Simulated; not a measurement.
# Phonon-limited resistivity of LiSc in the Bh ordering, part 2 of 5

Each step names its level of theory.

So far. Step 2 (Relaxing cell and atoms): The largest force is now zero by symmetry and the largest stress component 0.025 GPa. Step 3 (Relaxing tightly for phonons): The largest force is now zero by symmetry and the largest stress component 9.5e-4 GPa, small enough for phonons. The relaxed cell has a = 3.145, c = 5.304 Å (conventional setting).

The structure was built from a prototype and need not be the compound's stable phase.

### Step 4. Phonons by linear response: q 2×2×1, k 6×6×3

Level of this step: DFT PBE, scalar-relativistic, plane waves, PAW.

Couplings are defined for a stable lattice alone, so phonons come first.

Contents of input.yaml:

```yaml
crystal:
  lattice:
    - [3.1446469869, -2.838e-06, 0.0]
    - [-1.5723210357, 2.7233455956, 0.0]
    - [0.0, 0.0, 5.3037991763]
  atoms:
    - { symbol: Li, position: [0.3333333333, 0.6666666667, 0.25] }
    - { symbol: Sc, position: [0.6666666667, 0.3333333333, 0.75] }
kpoints:
  mp_grid: { grid: [6, 6, 3] }
hamiltonian:
  xc: pbe
scf:
  occupations: { method: methfessel_paxton, width: 0.2 }
output:
  eigenvalues: true
phonons:
  method: dfpt
  qmesh: [2, 2, 1]
  temperatures: { t_max: 1000, t_step: 50 }
  qpath:
    path:
      - [[0.0, 0.0, 0.0], [0.5, 0.0, 0.0], [0.33333333, 0.33333333, 0.0], [0.0, 0.0, 0.0], [0.0, 0.0, 0.5], [0.5, 0.0, 0.5], [0.33333333, 0.33333333, 0.5], [0.0, 0.0, 0.5]]
      - [[0.5, 0.0, 0.5], [0.5, 0.0, 0.0]]
      - [[0.33333333, 0.33333333, 0.5], [0.33333333, 0.33333333, 0.0]]
    npoints: 10
```

Run with:

```bash
$ dft run input.yaml --threads 4 --pin off --max-ram 8192MiB --backend cpu --events-out ev --progress --plain --runs-dir out
```

Numbers of over 12 decimals in the logs are rounded to 6 here.

Output:

```text
[...]
Crystal: 2 atoms, lattice volume = 45.422 Å³
Basis set: ecut = 420 eV, 881 PW (Γ), exchange–correlation on 48×48×72 points (8 copies of the dense FFT grid, shifted against one another)
Bands: 11, of which v1, the nominal top of the filled ones, is band 7 counted from 1 (6 counted from 0)
Symmetry: 12 space group operations
k-points: 14 of 108 (time reversal used)
[...]
SCF iter   1: F=—  HF=-2340.077667 eV  |F-HF|=—  |Δ(HF+E_count)|=         —  Δρ=5.85e-3  dr2=3.19e-2  ethr=1.77e-3  ⟨swp⟩=3.7  Hψ=713  notcnv=0
[...]
SCF iter   8: F=-2340.070848 eV  HF=-2340.070848 eV  |F-HF|=9.09e-13  |Δ(HF+E_count)|=  1.36e-11  S|Δr|=    0.00e0  Δρ=1.87e-8  dr2=1.44e-13  ethr=1.00e-12  ⟨swp⟩=4.1  Hψ=529  notcnv=0
SCF 1 converged in 8 iterations: F = -2340.070848 eV  dr2 = 1.44e-13
[...]
phonons: the bands overlap, so this run is a metal and interpolates without the dipole-dipole term. If the crystal is really an insulator or semiconductor, its LO-TO splitting is missing
NSCF: frozen V_eff on 14 k-points
[...]
DFPT response loops at q = (0, 0, 0) (fractional): preconditioner auto → Kerker (q_TF=auto, 2.242 Å⁻¹) (partly filled bands, converged f_vac=0.000); β = 1.00, the filter's whole step (`scf.mixing.beta` (0.50) is not read by the response loops under this deck's `scf.mixing.preconditioner`; to damp them name `kerker` or `kerker_dos`, under which they read `scf.mixing.beta`, and type it under 1.00, their step now; both keys bind the ground state too); Broyden in place of MSR1
[...]
SCF converged after 8 iterations
Stability not checked: this state was not tested for a lower state beside it, because cold or Methfessel-Paxton smearing, or corrected tetrahedra, fill the levels in a way that the test cannot read (fill_not_monotonic; see scf.lower_state_search)
Free energy (F): -2340.070848 eV
[...]
Internal energy: -2340.057965 eV  (E = F + TS)
E sigma→0 (E₀):  -2340.067628 eV
Entropy (-TS):   -0.012883 eV (-6.442 meV/atom)
Fermi energy:    5.417727 eV
[...]
--- Band table (eV; the first three rows and the last of 14) ---
  k-point 0: bands = [... 3 lower, -22.6332, -22.6332, 0.9138, 4.6272, 5.3505, 7.0142, 7.0142, 8.5037]
  k-point 1: bands = [... 3 lower, -22.6332, -22.6332, 1.2897, 3.4174, 5.8633, 7.0205, 7.0205, 8.4844]
  k-point 2: bands = [... 3 lower, -22.7420, -22.6581, 1.5148, 5.0425, 5.3192, 6.5372, 7.4902, 8.3690]
  k-point 13: bands = [... 3 lower, -22.9292, -22.7897, 5.4887, 5.4979, 5.9411, 6.0469, 6.8604, 8.7561]
--- Phonons (Γ-DFPT): 4 representative perturbations + reference (Σ response iterations 13) ---
  ASR residual: 4.736e-5 → 0.000e0 eV/Å²; symmetrization residual: 1.807e-6 eV/Å²
  ASR residual per site (eV/Å²): 4.74e-5 1.45e-5
  Γ frequencies (cm⁻¹): 0.00 0.00 0.00 131.57 131.57 303.57
--- Phonons (arbitrary-q DFPT): 2 irreducible q on the 2×2×1 mesh ---
  q = [0.0000, 0.0000, 0.0000] (star 1, of the zone-centre solve; hermiticity 1.77e-6, symmetrization 9.21e-8): -0.00 0.00 0.00 131.57 131.57 303.57
  q = [0.0000, -0.5000, 0.0000] (star 3, 6 solved perturbations in 212 linear systems a pass and spin channel, the states on 40 of 108 k-point pairs; hermiticity 1.65e-7, symmetrization 6.41e-8): 57.82 96.84 216.42 231.81 278.17 291.95
  sum rule: each row above includes the acoustic sum rule's correction from the zone centre's row sums; it moved no ω² by more than (1.36 cm⁻¹)²
  mesh force constants: q→R imaginary residual 8.77e-18; ASR residual 4.736e-5 → 0.000e0 eV/Å²; symmetrization residual 1.776e-15 eV/Å²
  interpolated dispersion: 93 rows × 6 modes
  density of states and harmonic sums: on the 24×24×12 q-mesh, interpolated from the force constants of a 2×2×1 supercell (no non-analytic term)
  largest difference from the sums on the solved wave vectors: F 1.04e-1 eV, S 1.68e-4 and C_V 6.46e-5 eV/K
  zero-point energy: 0.068538 eV/cell   skipped modes (ω ≤ 0): 3   left out of the sums: 7.23e-5 of the cell's modes: C_V's classical limit lies that fraction below 3 k_B per atom; for a crystal, a wire or a layer, F and S can be off by more, and a phonons.interpolated_qmesh denser along its periods is the remedy for the sampling
```

It took 4 s on 4 threads of Intel Xeon Platinum 8488C (Sapphire Rapids), shared host; peak memory 0.52 GiB.

Reading the cycles: dr2 is the Hartree energy of the density residual (eV), the measure of convergence; HF is the Harris–Foulkes estimate of the energy, which meets the free energy F at convergence.

Numbers from this step:

```yaml
zero_point_energy: 0.06854 eV/cell
share_of_imaginary_modes_in_the_plain_interpolation_between_solved_wavevectors: 0
highest_frequency_solved_or_plainly_interpolated: 303.6 cm⁻¹
debye_temperature_second_moment: 370 K
```

Solved on the 2×2×1 mesh alone; all other wavevectors are interpolated, and an axis with one point has no dispersion of its own. Phonon branches along the path, in cm⁻¹:

```
    point  branch 1  branch 2  branch 3  branch 4  branch 5  branch 6
        Γ         0         0         0       132       132       304
  halfway        41        63       149       188       220       299
        M        58        97       216       232       278       292
  halfway       105       120       210       241       271       289
        K       114       179       189       253       261       286
  halfway        73        82       156       203       233       297
        Γ         0         0         0       132       132       304
  halfway        33        33        75       127       127       294
        A        48        48       111       122       122       282
  halfway        95       112       159       168       213       284
        L       113       125       204       220       275       286
  halfway       114       150       212       222       270       286
        H       114       189       189       253       253       286
  halfway       112       113       171       184       226       285
        A        48        48       111       122       122       282
jump to L       113       125       204       220       275       286
  halfway        92       105       218       220       277       289
        M        58        97       216       232       278       292
jump to H       114       189       189       253       253       286
  halfway       114       184       189       253       257       286
        K       114       179       189       253       261       286
```

The phonon branches as a text plot (rows in cm⁻¹):

```
    297 |*********      *********                           *
    285 |         ******         *************************** ****
    272 |      *****                      ****           ****
    259 |     *     *****                *    *****          ****
    247 |          ** ** *              *     * *  *
    234 |    *  ***     * *            *     *   *          *
    221 |      * *       *                ***     * *    ****
    209 |    **** **      **             * ***           *
    196 |   * *     * **                ***   * **** *
    183 |            *  *  **         ***      *   **        ****
    171 |  ***        *  *  *        *        * *   **
    158 | **        *     *           *      *   *
    145 | *            *     *      **            *  **
    133 |*                 * ****  ** *     *      *  **
    120 |   *      *    *        ***     ***           ***
    108 |          ***** *  *     *************************  ****
     95 |  *   ****     *                            **    **
     82 |     *   *      **      *  * *
     70 |    *            *          *                *    *
     57 | *   ****         *    *  **                  *    *
     44 |  ***              *     *                     *
     32 |****                * ***
     19 |**                  * *
      6 |*                   **
         Γ      M    K        Γ   A       L    H       A|L M|H  K
```

Lowest modes at the softest wavevector of the mesh. Modes at q = (0.500, 0.500, 0.000), with each element's share of the kinetic energy:

```
mode  frequency (cm⁻¹)  Li %  Sc %
   1              57.8    24    76
   2              96.8     5    95
   3             216.4     5    95
   4             231.8    76    24
   5             278.2    95     5
   6             291.9    95     5
```

Displacements in mode 1 (57.8 cm⁻¹), the largest set to 1, in the home cell:
```
Li1  0.58  1.00  0.00
Sc2 -0.40 -0.69  0.00
```

Displacements in mode 5 (278.2 cm⁻¹), the largest set to 1, in the home cell:
```
Li1 -1.00  0.58  0.00
Sc2 -0.09  0.05  0.00
```

Among the solved wavevectors the lowest mode, translations apart, is 57.8 cm⁻¹, so these are real on this k mesh.

### Step 5. Resistivity: q 2×2×1, k 6×6×3, scattering 12×12×8

The cheapest meshes give a first estimate and the cost of a run.

Changes to input.yaml since step 4:

```diff
@@ -26 +26,5 @@
     npoints: 10
+  electrical_resistivity:
+    mesh: [12, 12, 8]
+    temperatures: [20.0, 50.0, 77.0, 100.0, 150.0, 200.0, 300.0, 400.0, 600.0, 800.0]
+  electron_occupations: "off"
```

Output:

```text
[...]
Crystal: 2 atoms, lattice volume = 45.422 Å³
Basis set: ecut = 420 eV, 881 PW (Γ), exchange–correlation on 48×48×72 points (8 copies of the dense FFT grid, shifted against one another)
Bands: 11, of which v1, the nominal top of the filled ones, is band 7 counted from 1 (6 counted from 0)
Symmetry: 12 space group operations
k-points: 14 of 108 (time reversal used)
[...]
SCF iter   1: F=—  HF=-2340.077667 eV  |F-HF|=—  |Δ(HF+E_count)|=         —  Δρ=5.85e-3  dr2=3.19e-2  ethr=1.77e-3  ⟨swp⟩=3.7  Hψ=713  notcnv=0
[...]
SCF iter   8: F=-2340.070848 eV  HF=-2340.070848 eV  |F-HF|=9.09e-13  |Δ(HF+E_count)|=  1.36e-11  S|Δr|=    0.00e0  Δρ=1.87e-8  dr2=1.44e-13  ethr=1.00e-12  ⟨swp⟩=4.1  Hψ=529  notcnv=0
SCF 1 converged in 8 iterations: F = -2340.070848 eV  dr2 = 1.44e-13
[...]
SCF iter   1: F=—  HF=-2340.077667 eV  |F-HF|=—  |Δ(HF+E_count)|=         —  Δρ=5.85e-3  dr2=3.19e-2  ethr=1.77e-3  ⟨swp⟩=3.7  Hψ=713  notcnv=0
[...]
SCF iter   8: F=-2340.070848 eV  HF=-2340.070848 eV  |F-HF|=0.00e0  |Δ(HF+E_count)|=  1.36e-11  S|Δr|=    0.00e0  Δρ=1.86e-8  dr2=1.45e-13  ethr=1.00e-12  ⟨swp⟩=2.0  Hψ=311  notcnv=0
SCF 2 converged in 8 iterations: F = -2340.070848 eV  dr2 = 1.45e-13
[...]
SCF converged after 8 iterations
[...]
Free energy (F): -2340.070848 eV
[...]
Internal energy: -2340.057965 eV  (E = F + TS)
E sigma→0 (E₀):  -2340.067628 eV
Entropy (-TS):   -0.012883 eV (-6.442 meV/atom)
Fermi energy:    5.417727 eV
[...]
--- Band table (eV; the first three rows and the last of 14) ---
  k-point 0: bands = [... 3 lower, -22.6332, -22.6332, 0.9138, 4.6272, 5.3505, 7.0142, 7.0142, 8.5037]
  k-point 1: bands = [... 3 lower, -22.6332, -22.6332, 1.2897, 3.4174, 5.8633, 7.0205, 7.0205, 8.4844]
  k-point 2: bands = [... 3 lower, -22.7420, -22.6581, 1.5148, 5.0425, 5.3192, 6.5372, 7.4902, 8.3690]
  k-point 13: bands = [... 3 lower, -22.9292, -22.7897, 5.4887, 5.4979, 5.9411, 6.0469, 6.8604, 8.7561]
[...]
ASR residual: 4.713e-5 → 0.000e0 eV/Å²; symmetrization residual: 1.226e-7 eV/Å²
  ASR residual per site (eV/Å²): 4.71e-5 1.46e-5
  Γ frequencies (cm⁻¹): 0.00 0.00 0.00 131.57 131.57 303.57
--- Phonons (arbitrary-q DFPT): 2 irreducible q on the 2×2×1 mesh ---
[...]
interpolated dispersion: 93 rows × 6 modes
[...]
--- Electrical resistivity: potentials and phonons of a 2×2×1 supercell ---
  scattering by harmonic phonons alone, with no dipole-dipole term; scattering by other electrons, impurities, surfaces and spin disorder is left out, and so is spin–orbit coupling
  the resistivity is that of a variational response, whose dependence on the energy is improved iteratively
  at the Fermi level of each mesh (of a tensor a third of its trace):
           mesh   spin    states/(eV spin)  plasma energy (eV)         λ      λ_tr    ħω_log (meV)
        12×12×8                     1.1796              2.5026    0.6389    0.5692          11.303
          6×6×4                     1.2338              2.1166    0.7362    0.6268          11.159
  resistivity on the deck's mesh, µΩ·cm:
     T (K)       trace/3  mesh converged            xx            yy            zz    lowest order   relaxation time
     20.00     3.6773e-1              no     3.9227e-1     3.9227e-1     3.1865e-1       9.6934e-1         3.8329e-1
     50.00      6.9837e0              no      6.9749e0      6.9749e0      7.0011e0        9.5953e0          6.7813e0
     77.00      1.6517e1              no      1.6432e1      1.6432e1      1.6687e1        2.0151e1          1.5963e1
    100.00      2.5197e1              no      2.4988e1      2.4988e1      2.5616e1        2.9604e1          2.4375e1
    150.00      4.4293e1              no      4.3599e1      4.3599e1      4.5680e1        5.0369e1          4.2938e1
    200.00      6.3098e1              no      6.1781e1      6.1781e1      6.5732e1        7.1012e1          6.1250e1
    300.00      9.9228e1              no      9.6602e1      9.6602e1      1.0448e2        1.1141e2          9.6524e1
    400.00      1.3241e2              no      1.2874e2      1.2874e2      1.3975e2        1.4946e2          1.2908e2
    600.00      1.8707e2              no      1.8325e2      1.8325e2      1.9469e2        2.1601e2          1.8314e2
    800.00      2.2655e2              no      2.2545e2      2.2545e2      2.2877e2        2.7068e2          2.2274e2
  mean free path at 20 K (of a tensor a third of its trace): 1510 nm by what each carries, 531 by the Fermi surface alone
[...]
Hall coefficient in a weak field at 77 K (a third of the trace): 5.095e-10 m³/C (as a tensor it moves by 48.0 % between the two finest meshes); by each state's relaxation time: 4.900e-10 m³/C; by a constant relaxation time: 2.437e-10 m³/C
[...]
the resistivity times a path that all electrons share, by the Fermi surface of the deck's mesh alone (a third of the trace): 1.906e-15 Ω·m²
  not converged in the mesh (λ; λ_tr; the resistivity at 20 K by 227.39 %; the resistivity at 50 K by 196.93 %; the resistivity at 77 K by 200.64 %; the resistivity at 100 K by 200.41 %; the resistivity at 150 K by 194.29 %; the resistivity at 200 K by 187.19 %; the resistivity at 300 K by 173.74 %; the resistivity at 400 K by 158.81 %; the resistivity at 600 K by 127.25 %; the resistivity at 800 K by 101.42 %): betw [...]
  vibrations of 4 cells: unjudged by the run; compare a larger repeat
  the changes of the potential over all sites missed a rigid shift's by 0.00 % (the site terms' by 0.01 %)
  between the force constants' wavevectors the phonons are obtained by Fourier interpolation alone: phonons.electron_occupations is off
```

Elapsed: 19 s, on 4 threads; peak memory 0.67 GiB; 68 s of CPU time.

This step gave:

```
resistivity at 300 K                 : 99.23 μΩ cm, mean of the axes
coupling constant λ                  : 0.6389
density of states at the Fermi level : 1.18 states/eV a spin and cell
log mean phonon energy ħω_log        : 11.3 meV
transport coupling constant λ_tr     : 0.5874, 0.5874, 0.5327 (xx, yy, zz)
Drude plasma energy                  : 2.596, 2.596, 2.305 eV (xx, yy, zz)
resistivity times mean free path     : 16.99, 16.99, 23.2 × 10⁻¹⁶ Ω m² (xx, yy, zz)
second-moment phonon energy ħω₂      : 15.43 meV, from the broadened α²F curve
coupling λ by branch                 : 0.356, 0.135, 0.0703, 0.0306, 0.0276, 0.0192 (branches by rank of frequency)
```

Phonon-limited, linearised Boltzmann equation on a 12x12x8 mesh. Table of resistivity by temperature; values in μΩ cm:

```
temperature (K)  along x  along z
             20    0.392    0.319
             50     6.97     7.00
             77     16.4     16.7
            100     25.0     25.6
            150     43.6     45.7
            200     61.8     65.7
            300     96.6      104
            400      129      140
            600      183      195
            800      225      229
```

By its own test the run is not converged in the mesh. λ = 0.639 and 99.2 μΩ cm at 300 K. The run's own test puts 174 % between its two finest meshes on the component of the resistivity at 300 K that moves most, so it is not converged. By the run's own test λ moves by 15 % between its two finest scattering meshes.

(Continued in part 3 of 5.)

[Logs are printed without paths, hosts, clocks, repeated set-up lines and the standing remarks that a program may print on its own settings, such as how far it seeks lower states.]

[Hosts, paths, dates, database ids (printed as entryN), source tags and the programs' standing remarks are cut or masked in the printed files.]
